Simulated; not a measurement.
**Mo2CO2 monolayer: phonons and vibrational spectra**

How does Mo2CO2 monolayer vibrate, and is this structure a minimum?

Program: an electronic-structure code. Level of theory: DFT LDA, scalar-relativistic, plane waves, PAW. Results are calculated unless marked as measured.

## Step 1: Set-up

The cell holds 5 atoms: 1 C, 2 Mo and 2 O. Cell: a = 2.950 Å, b = 2.950 Å, c = 20.000 Å, α = 90.0°, β = 90.0°, γ = 120.0°. Vacuum lies along c.

## Step 2: Coarse relaxation

The start is far from rest, so a relaxation with loose tolerances brings it close first.

The program solves this slab on a cell height of its own, 32.6 Å, in place of the one typed.

The input, input.yaml:

```yaml
crystal:
  lattice:
    - [2.95, 0.0, 0.0]
    - [-1.475, 2.55477, 0.0]
    - [0.0, 0.0, 20.0]
  atoms:
    - { symbol: C, position: [0.0, 0.0, 0.5] }
    - { symbol: Mo, position: [0.333333, 0.666667, 0.56] }
    - { symbol: Mo, position: [0.666667, 0.333333, 0.44] }
    - { symbol: O, position: [0.666667, 0.333333, 0.61] }
    - { symbol: O, position: [0.333333, 0.666667, 0.39] }
  periodic: [true, true, false]
kpoints:
  mp_grid: { grid: [9, 9, 1] }
hamiltonian:
  xc: lda
scf:
  occupations: { method: gaussian, width: 0.1 }
output:
  forces: true
  stress: true
  eigenvalues: true
relax:
  adjacent_minimum: "off"
  f_tol: 0.05
  max_steps: 80
  cell: { stress_2d_tol: 0.02 }
```

Started as:

```console
> dft run input.yaml --threads 8 --pin off --max-ram 14336MiB --backend cpu --events-out ev --progress --plain --runs-dir out
```

Numbers of over 12 decimals in the logs are rounded to 6 here.

Output:

```text
[...]
cell:  # Å, volume = 262.1830 Å³
    - [3.047391, 0.0, 0]
    - [-1.523695, 2.639118, 0]
    - [0, 0, 32.6]
  atoms:
    - { symbol: C, position: [0, 0, 0.306748] }
    - { symbol: Mo, position: [0.333333, 0.666667, 0.340716] }
    - { symbol: Mo, position: [0.666667, 0.333333, 0.272781] }
    - { symbol: O, position: [0.666667, 0.333333, 0.374247] }
    - { symbol: O, position: [0.333333, 0.666667, 0.239250] }
[key lines of the parts left out:]
SCF converged after 6 iterations
Free energy (F): -11038.925926 eV
Fermi energy:    -6.403419 eV
P = ½ c Tr σ = 0.0052 N/m
```

Wall time 12 s (8 threads of Arm Neoverse V2, shared host); peak memory 0.73 GiB.

This run has no spin polarisation, although Mo can carry a moment.

Step by step:

| step | energy less that of the first step (eV) | largest force component (eV/Å) | volume (Å³) |
| --- | --- | --- | --- |
| 1 | 0.0000 | 2.2483 | 245.69 |
| 2 | -0.3713 | 1.5046 | 257.21 |
| 3 | -0.4460 | 0.2145 | 267.24 |
| 4 | -0.4758 | 0.2326 | 262.00 |
| 5 | -0.4786 | 0.0266 | 261.65 |
| 6 | -0.4787 | 0.0017 | 261.57 |
| 7 | -0.4787 | 0.0000 | 261.56 |
| 8* | -0.5004 | 0.0013 | 261.56 |
| 9 | -0.5002 | 0.0012 | 262.14 |
| 10 | -0.5001 | 0.0002 | 262.18 |
| 11* | -0.5007 | 0.0001 | 262.18 |

Relaxation steps marked * repeat the geometry before them on a plane-wave basis chosen anew for their cell, so energy and pressure can jump there.

Forces are held to the 12 operations that the run works with; a distortion that breaks them can't arise in this run.

```csv
cell as run,before,after,change
a (Å),2.950,3.047,+3.3 %
b (Å),2.950,3.047,+3.3 %
```

The atoms that moved most (Å, along periodic axes as changes of fractional coordinates times the final cell, across vacuum about the mean position):

```
atom     dx     dy      dz  length
 Mo3  0.000  0.000   0.093   0.093
 Mo2  0.000  0.000  -0.093   0.093
```

The relaxed structure:

```cif
data_structure
_symmetry_space_group_name_H-M 'P 1'
_symmetry_Int_Tables_number 1
_cell_length_a 3.0474
_cell_length_b 3.0474
_cell_length_c 32.6000
_cell_angle_alpha 90.000
_cell_angle_beta 90.000
_cell_angle_gamma 120.000
_cell_volume 262.18
loop_
_atom_site_label
_atom_site_type_symbol
_atom_site_fract_x
_atom_site_fract_y
_atom_site_fract_z
_atom_site_occupancy
C1 C 0.00000 0.00000 0.30675 1
Mo2 Mo 0.33333 0.66667 0.34072 1
Mo3 Mo 0.66667 0.33333 0.27278 1
O4 O 0.66667 0.33333 0.37425 1
O5 O 0.33333 0.66667 0.23925 1
```

Numbers from this step:

| Property | Result |
| --- | --- |
| gap on the k-mesh | 0 eV |
| area per atom | 1.608 Å² |

The relaxation ends with a largest force component of 1.4e-4 eV/Å.

## Step 3: Bringing the structure to rest

Harmonic phonons are second derivatives at a point where the forces vanish, and they are wanted at zero stress, so atoms and cell are relaxed first.

The input, input.yaml:

```yaml
crystal:
  lattice:
    - [3.0473908022, 0.0, 0.0]
    - [-1.5236954011, 2.6391178499, 0.0]
    - [0.0, 0.0, 32.6]
  atoms:
    - { symbol: C, position: [0.0, 0.0, 0.3067484663] }
    - { symbol: Mo, position: [0.3333333333, 0.6666666667, 0.3407158599] }
    - { symbol: Mo, position: [0.6666666667, 0.3333333333, 0.2727810726] }
    - { symbol: O, position: [0.6666666667, 0.3333333333, 0.3742467269] }
    - { symbol: O, position: [0.3333333333, 0.6666666667, 0.2392502056] }
  periodic: [true, true, false]
kpoints:
  mp_grid: { grid: [15, 15, 1] }
hamiltonian:
  xc: lda
scf:
  occupations: { method: gaussian, width: 0.1 }
output:
  forces: true
  stress: true
  eigenvalues: true
  write_density: true
  write_potential: true
  elf: true
  volumetric_format: npy
relax:
  adjacent_minimum: "off"
  f_tol: 0.005
  max_steps: 80
  cell: { stress_2d_tol: 0.02 }
```

Output:

```text
[...]
Crystal: 5 atoms, lattice volume = 262.183 Å³
Basis set: ecut = 420 eV, 5089 PW (Γ)
Bands: 27, of which v1, the nominal top of the filled ones, is band 22 counted from 1 (21 counted from 0)
Symmetry: 12 space group operations
[...]
k-points: 27 of 225
[...]
SCF iter   1: F=—  HF=-11038.930611 eV  |F-HF|=—  |Δ(HF+E_count)|=         —  Δρ=5.43e-3  dr2=4.70e-2  ethr=1.77e-3  ⟨swp⟩=14.1  Hψ=6044  notcnv=0
[...]
SCF iter   6: F=-11038.920298 eV  HF=-11038.920298 eV  |F-HF|=4.02e-8  |Δ(HF+E_count)|=   6.83e-7  Δρ=3.10e-6  dr2=1.13e-8  ethr=2.27e-10  ⟨swp⟩=25.0  Hψ=10162  notcnv=0
SCF 1 converged in 6 iterations: F = -11038.920298 eV  dr2 = 1.13e-8
[...]
relax step   1: F+E_penalty+E_count = -11038.92029786 eV  Δ(F+E_penalty+E_count) = +0.000e0 eV  max|allowed force component| = 6.422e-2 eV/Å  Δτ_max = 0.0000 Å  P = +0.050 N/m  Ω = 262.183 Å³  fix = [c, alpha, beta]  reactions: c +0.000 N/m  (6 SCF iters, dr2 threshold 1.00e-7 eV, accepted)
Crystal: 5 atoms, lattice volume = 262.403 Å³
[...]
SCF iter   4: F=-11038.920248 eV  HF=-11038.920248 eV  |F-HF|=2.83e-8  |Δ(HF+E_count)|=   4.00e-7  Δρ=3.32e-6  dr2=1.48e-8  ethr=5.86e-10  ⟨swp⟩=21.2  Hψ=9654  notcnv=0
SCF 2 converged in 4 iterations: F = -11038.920248 eV  dr2 = 1.48e-8
relax step   2: F+E_penalty+E_count = -11038.92024816 eV  Δ(F+E_penalty+E_count) = +4.970e-5 eV  max|allowed force component| = 1.069e-2 eV/Å  Δτ_max = 0.0026 Å  P = -0.047 N/m  Ω = 262.403 Å³  energy of the carried Pulay correction = -1.996e-4 eV  fix = [c, alpha, beta]  reactions: c -0.000 N/m  (4 SCF iters, dr2 threshold 2.58e-7 eV, accepted)
Crystal: 5 atoms, lattice volume = 262.296 Å³
[...]
SCF iter   4: F=-11038.920348 eV  HF=-11038.920348 eV  |F-HF|=9.71e-10  |Δ(HF+E_count)|=   3.74e-8  Δρ=1.50e-6  dr2=5.19e-9  ethr=1.62e-11  ⟨swp⟩=16.3  Hψ=9336  notcnv=0
SCF 3 converged in 4 iterations: F = -11038.920348 eV  dr2 = 5.19e-9
relax step   3: F+E_penalty+E_count = -11038.92034821 eV  Δ(F+E_penalty+E_count) = -1.001e-4 eV  max|allowed force component| = 8.452e-3 eV/Å  Δτ_max = 0.0009 Å  P = +0.008 N/m  Ω = 262.296 Å³  energy of the carried Pulay correction = -1.031e-4 eV  fix = [c, alpha, beta]  reactions: c +0.000 N/m  (4 SCF iters, dr2 threshold 7.15e-9 eV, accepted)
[...]
relax step   4: F+E_penalty+E_count = -11038.92032372 eV  Δ(F+E_penalty+E_count) = +2.449e-5 eV  max|allowed force component| = 2.270e-4 eV/Å  Δτ_max = 0.0005 Å  P = +0.003 N/m  Ω = 262.328 Å³  energy of the carried Pulay correction = -1.315e-4 eV  fix = [c, alpha, beta]  reactions: c +0.000 N/m  (4 SCF iters, dr2 threshold 4.47e-9 eV, accepted)
[...]
SCF iter   6: F=-11038.920430 eV  HF=-11038.920430 eV  |F-HF|=1.02e-10  |Δ(HF+E_count)|=  7.64e-11  Δρ=1.18e-8  dr2=6.77e-13  ethr=1.00e-12  ⟨swp⟩=14.9  Hψ=5844  notcnv=0
SCF 5 converged in 6 iterations: F = -11038.920430 eV  dr2 = 6.77e-13
relax step   5: F+E_penalty+E_count = -11038.92043037 eV  Δ(F+E_penalty+E_count) = -1.066e-4 eV  max|allowed force component| = 2.591e-4 eV/Å  Δτ_max = 0.0000 Å  P = +0.006 N/m  Ω = 262.328 Å³  fix = [c, alpha, beta]  reactions: c +0.000 N/m  stress off target by 5.69e-3 N/m on what of the cell is left free  SCF on the basis re-selected at this cell (its energy is not comparable with the rows above)  (6 SCF iters)
[...]
WARN: The output density's exchange-correlation potential varies sharply where the density is thin. Do not read a vacuum level from v_tot or v_xc, or from such a field of the output density. On a cell that repeats whose density bears no net charge and no dipole along the vacuum's axis use v_es (v_loc + v_h of the components); under efield.dipole_correction with no amplitude use v_es + v_field, which holds any externa [...]
SCF converged after 6 iterations
Free energy (F): -11038.920430 eV
[...]
Internal energy: -11038.909264 eV  (E = F + TS)
E sigma→0 (E₀):  -11038.914847 eV
Entropy (-TS):   -0.011167 eV (-2.233 meV/atom)
Fermi energy:    -6.485479 eV
[...]
--- Forces (eV/Å), atoms counted from 1 ---
  atom   1  C     -0.00000000    -0.00000000     0.00000000
  atom   2  Mo     0.00000000    -0.00000000     0.00005940
  atom   3  Mo     0.00000000     0.00000000    -0.00005940
  atom   4  O     -0.00000000    -0.00000000     0.00025909
  atom   5  O      0.00000000     0.00000000    -0.00025909
  max |Σ_I F_I| component: 1.85e-17 eV/Å
--- 2D stress c σ (N/m, compression-positive) ---
        0.005686       0.000000       0.000000
        0.000000       0.005686      -0.000000
        0.000000      -0.000000       0.000000
  P = ½ c Tr σ = 0.0057 N/m
--- Band table (eV; the first three rows and the last of 27) ---
  k-point 0: bands = [... 18 lower, -8.9045, -8.9045, -8.8492, -8.8492, -7.0631, -6.1956, -6.1956, -4.5024, ... 1 higher]
  k-point 1: bands = [... 18 lower, -9.5049, -8.9421, -8.4088, -8.2457, -7.0687, -6.1364, -6.0703, -4.4481, ... 1 higher]
  k-point 2: bands = [... 18 lower, -10.0217, -8.9125, -8.3390, -7.7330, -6.8298, -5.9067, -5.8609, -4.5087, ... 1 higher]
  k-point 26: bands = [... 18 lower, -10.6695, -10.6695, -7.1042, -6.9678, -6.9678, -4.8780, -4.8780, -4.2628, ... 1 higher]
--- Relaxed structure (4 steps of the walk, 4 accepted, 1 SCFs on fresh bases) ---
[...]
cell:  # Å, volume = 262.3277 Å³
    - [3.048231, 0.0, 0]
    - [-1.524116, 2.639846, 0]
    - [0, 0, 32.6]
  atoms:
    - { symbol: C, position: [0, 0, 0.30674846626] }
    - { symbol: Mo, position: [0.333333, 0.666667, 0.340746] }
    - { symbol: Mo, position: [0.666667, 0.333333, 0.272750] }
    - { symbol: O, position: [0.666667, 0.333333, 0.374179] }
    - { symbol: O, position: [0.333333, 0.666667, 0.239318] }
```

Wall time 11 s (8 threads); peak memory 0.84 GiB; 81 s of CPU time.

Little changed from the start: no atom moved by 0.005 Å and no cell edge by 0.1 %.

This step gave:

* area per atom: 1.609 Å²

Valence density in the ac plane at fractional y = 0.333, with atoms of Mo and O within 0.2 Å of it. It is the smooth field of the valence electrons, not physical close to the nuclei.

Ten steps, logarithmic in the rise over the least value, from '0' (0.0 e/Å³) to '9' (5.4 e/Å³), each cell a mean:
```
0000000000000000
0000000000000000
0000000000000000
0000000000000000
0000000000000000
0000000000000000
0000000000000000
0000000000000000
0000000000000000
0000000000000000
0000000000000000
0000000000000000
0000000000000000
0000000000000000
2211123567888754
5555555567887655
5555555556666555
5444445789999986
3344333223333222
0000000000000000
0000000000000000
0000000000000000
0000000000000000
0000000000000000
```
Columns run along a (3.0 Å), rows up along c (32.6 Å). Atoms in or near the plane, at fractional coordinates: Mo at (0.67, 0.27), O at (0.67, 0.37).

ELF in the ac plane at fractional y = 0.333, with atoms of Mo and O within 0.2 Å of it. It is the smooth field of the valence electrons, not physical close to the nuclei.

Ten even steps from '0' (0.00) to '9' (0.74), each cell a mean:
```
0000000000000000
0000000000000000
0000000000000000
0000000000000000
0000000000000000
0000000000000000
0000000000000000
0000000000000000
0000000000000000
0000000000000000
0000000000000000
0000000000000000
0000000000000000
0000000011111100
4100136899999997
2333333566666654
5666654333444334
2344323689878974
4677653211111112
0000000000000000
0000000000000000
0000000000000000
0000000000000000
0000000000000000
```
Columns run along a (3.0 Å), rows up along c (32.6 Å). Atoms in or near the plane, at fractional coordinates: Mo at (0.67, 0.27), O at (0.67, 0.37).

Electrostatic potential energy in the ac plane at fractional y = 0.333, with atoms of Mo and O within 0.2 Å of it. With pseudopotentials it is smooth inside the atoms' cores, unlike the true potential.

Values in eV, 24 rows by 16 columns, each cell a mean:
```
  0   0   0   0   0   0   0   0   0   0   0   0   0   0   0   0
  0   0   0   0   0   0   0   0   0   0   0   0   0   0   0   0
  0   0   0   0   0   0   0   0   0   0   0   0   0   0   0   0
  0   0   0   0   0   0   0   0   0   0   0   0   0   0   0   0
  0   0   0   0   0   0   0   0   0   0   0   0   0   0   0   0
  0   0   0   0   0   0   0   0   0   0   0   0   0   0   0   0
  0   0   0   0   0   0   0   0   0   0   0   0   0   0   0   0
  0   0   0   0   0   0   0   0   0   0   0   0   0   0   0   0
  0   0   0   0   0   0   0   0   0   0   0   0   0   0   0   0
  0   0   0   0   0   0   0   0   0   0   0   0   0   0   0   0
  0   0   0   0   0   0   0   0   0   0   0   0   0   0   0   0
  0   0   0   0   0   0   0   0   0   0   0   0   0   0   0   0
  0   0   0   0   0   0   0   0   0   0   0   0   0   0   0   0
  0   0   0   0   0   0   0   0   0   0   0   0   0   0   0   0
 -2  -2  -2  -3  -2  -2  -2  -6 -15 -19 -20 -21 -20 -16  -8  -3
-15 -19 -23 -23 -21 -17 -13 -12 -17 -19 -20 -20 -19 -18 -13 -12
-12 -13 -14 -14 -14 -12 -12 -14 -16 -17 -18 -18 -18 -17 -14 -12
-16 -10  -8  -8  -9 -14 -24 -34 -37 -37 -38 -38 -37 -37 -35 -29
 -3  -3  -3  -3  -3  -3  -4  -5  -6  -7  -8  -9  -8  -6  -5  -4
  0   0   0   0   0   0   0   0   0   0   0   0   0   0   0   0
  0   0   0   0   0   0   0   0   0   0   0   0   0   0   0   0
  0   0   0   0   0   0   0   0   0   0   0   0   0   0   0   0
  0   0   0   0   0   0   0   0   0   0   0   0   0   0   0   0
  0   0   0   0   0   0   0   0   0   0   0   0   0   0   0   0
```
Columns run along a (3.0 Å; values clipped at the 3rd and 97th percentile), rows up along c (32.6 Å). Atoms in or near the plane, at fractional coordinates: Mo at (0.67, 0.27), O at (0.67, 0.37).

(Continued in part 2 of 3.)

[Logs are printed without paths, hosts, clocks, repeated set-up lines and the standing remarks that a program may print on its own settings, such as how far it seeks lower states.]

[Hosts, paths, dates, database ids (printed as entryN), source tags and the programs' standing remarks are cut or masked in the printed files.]
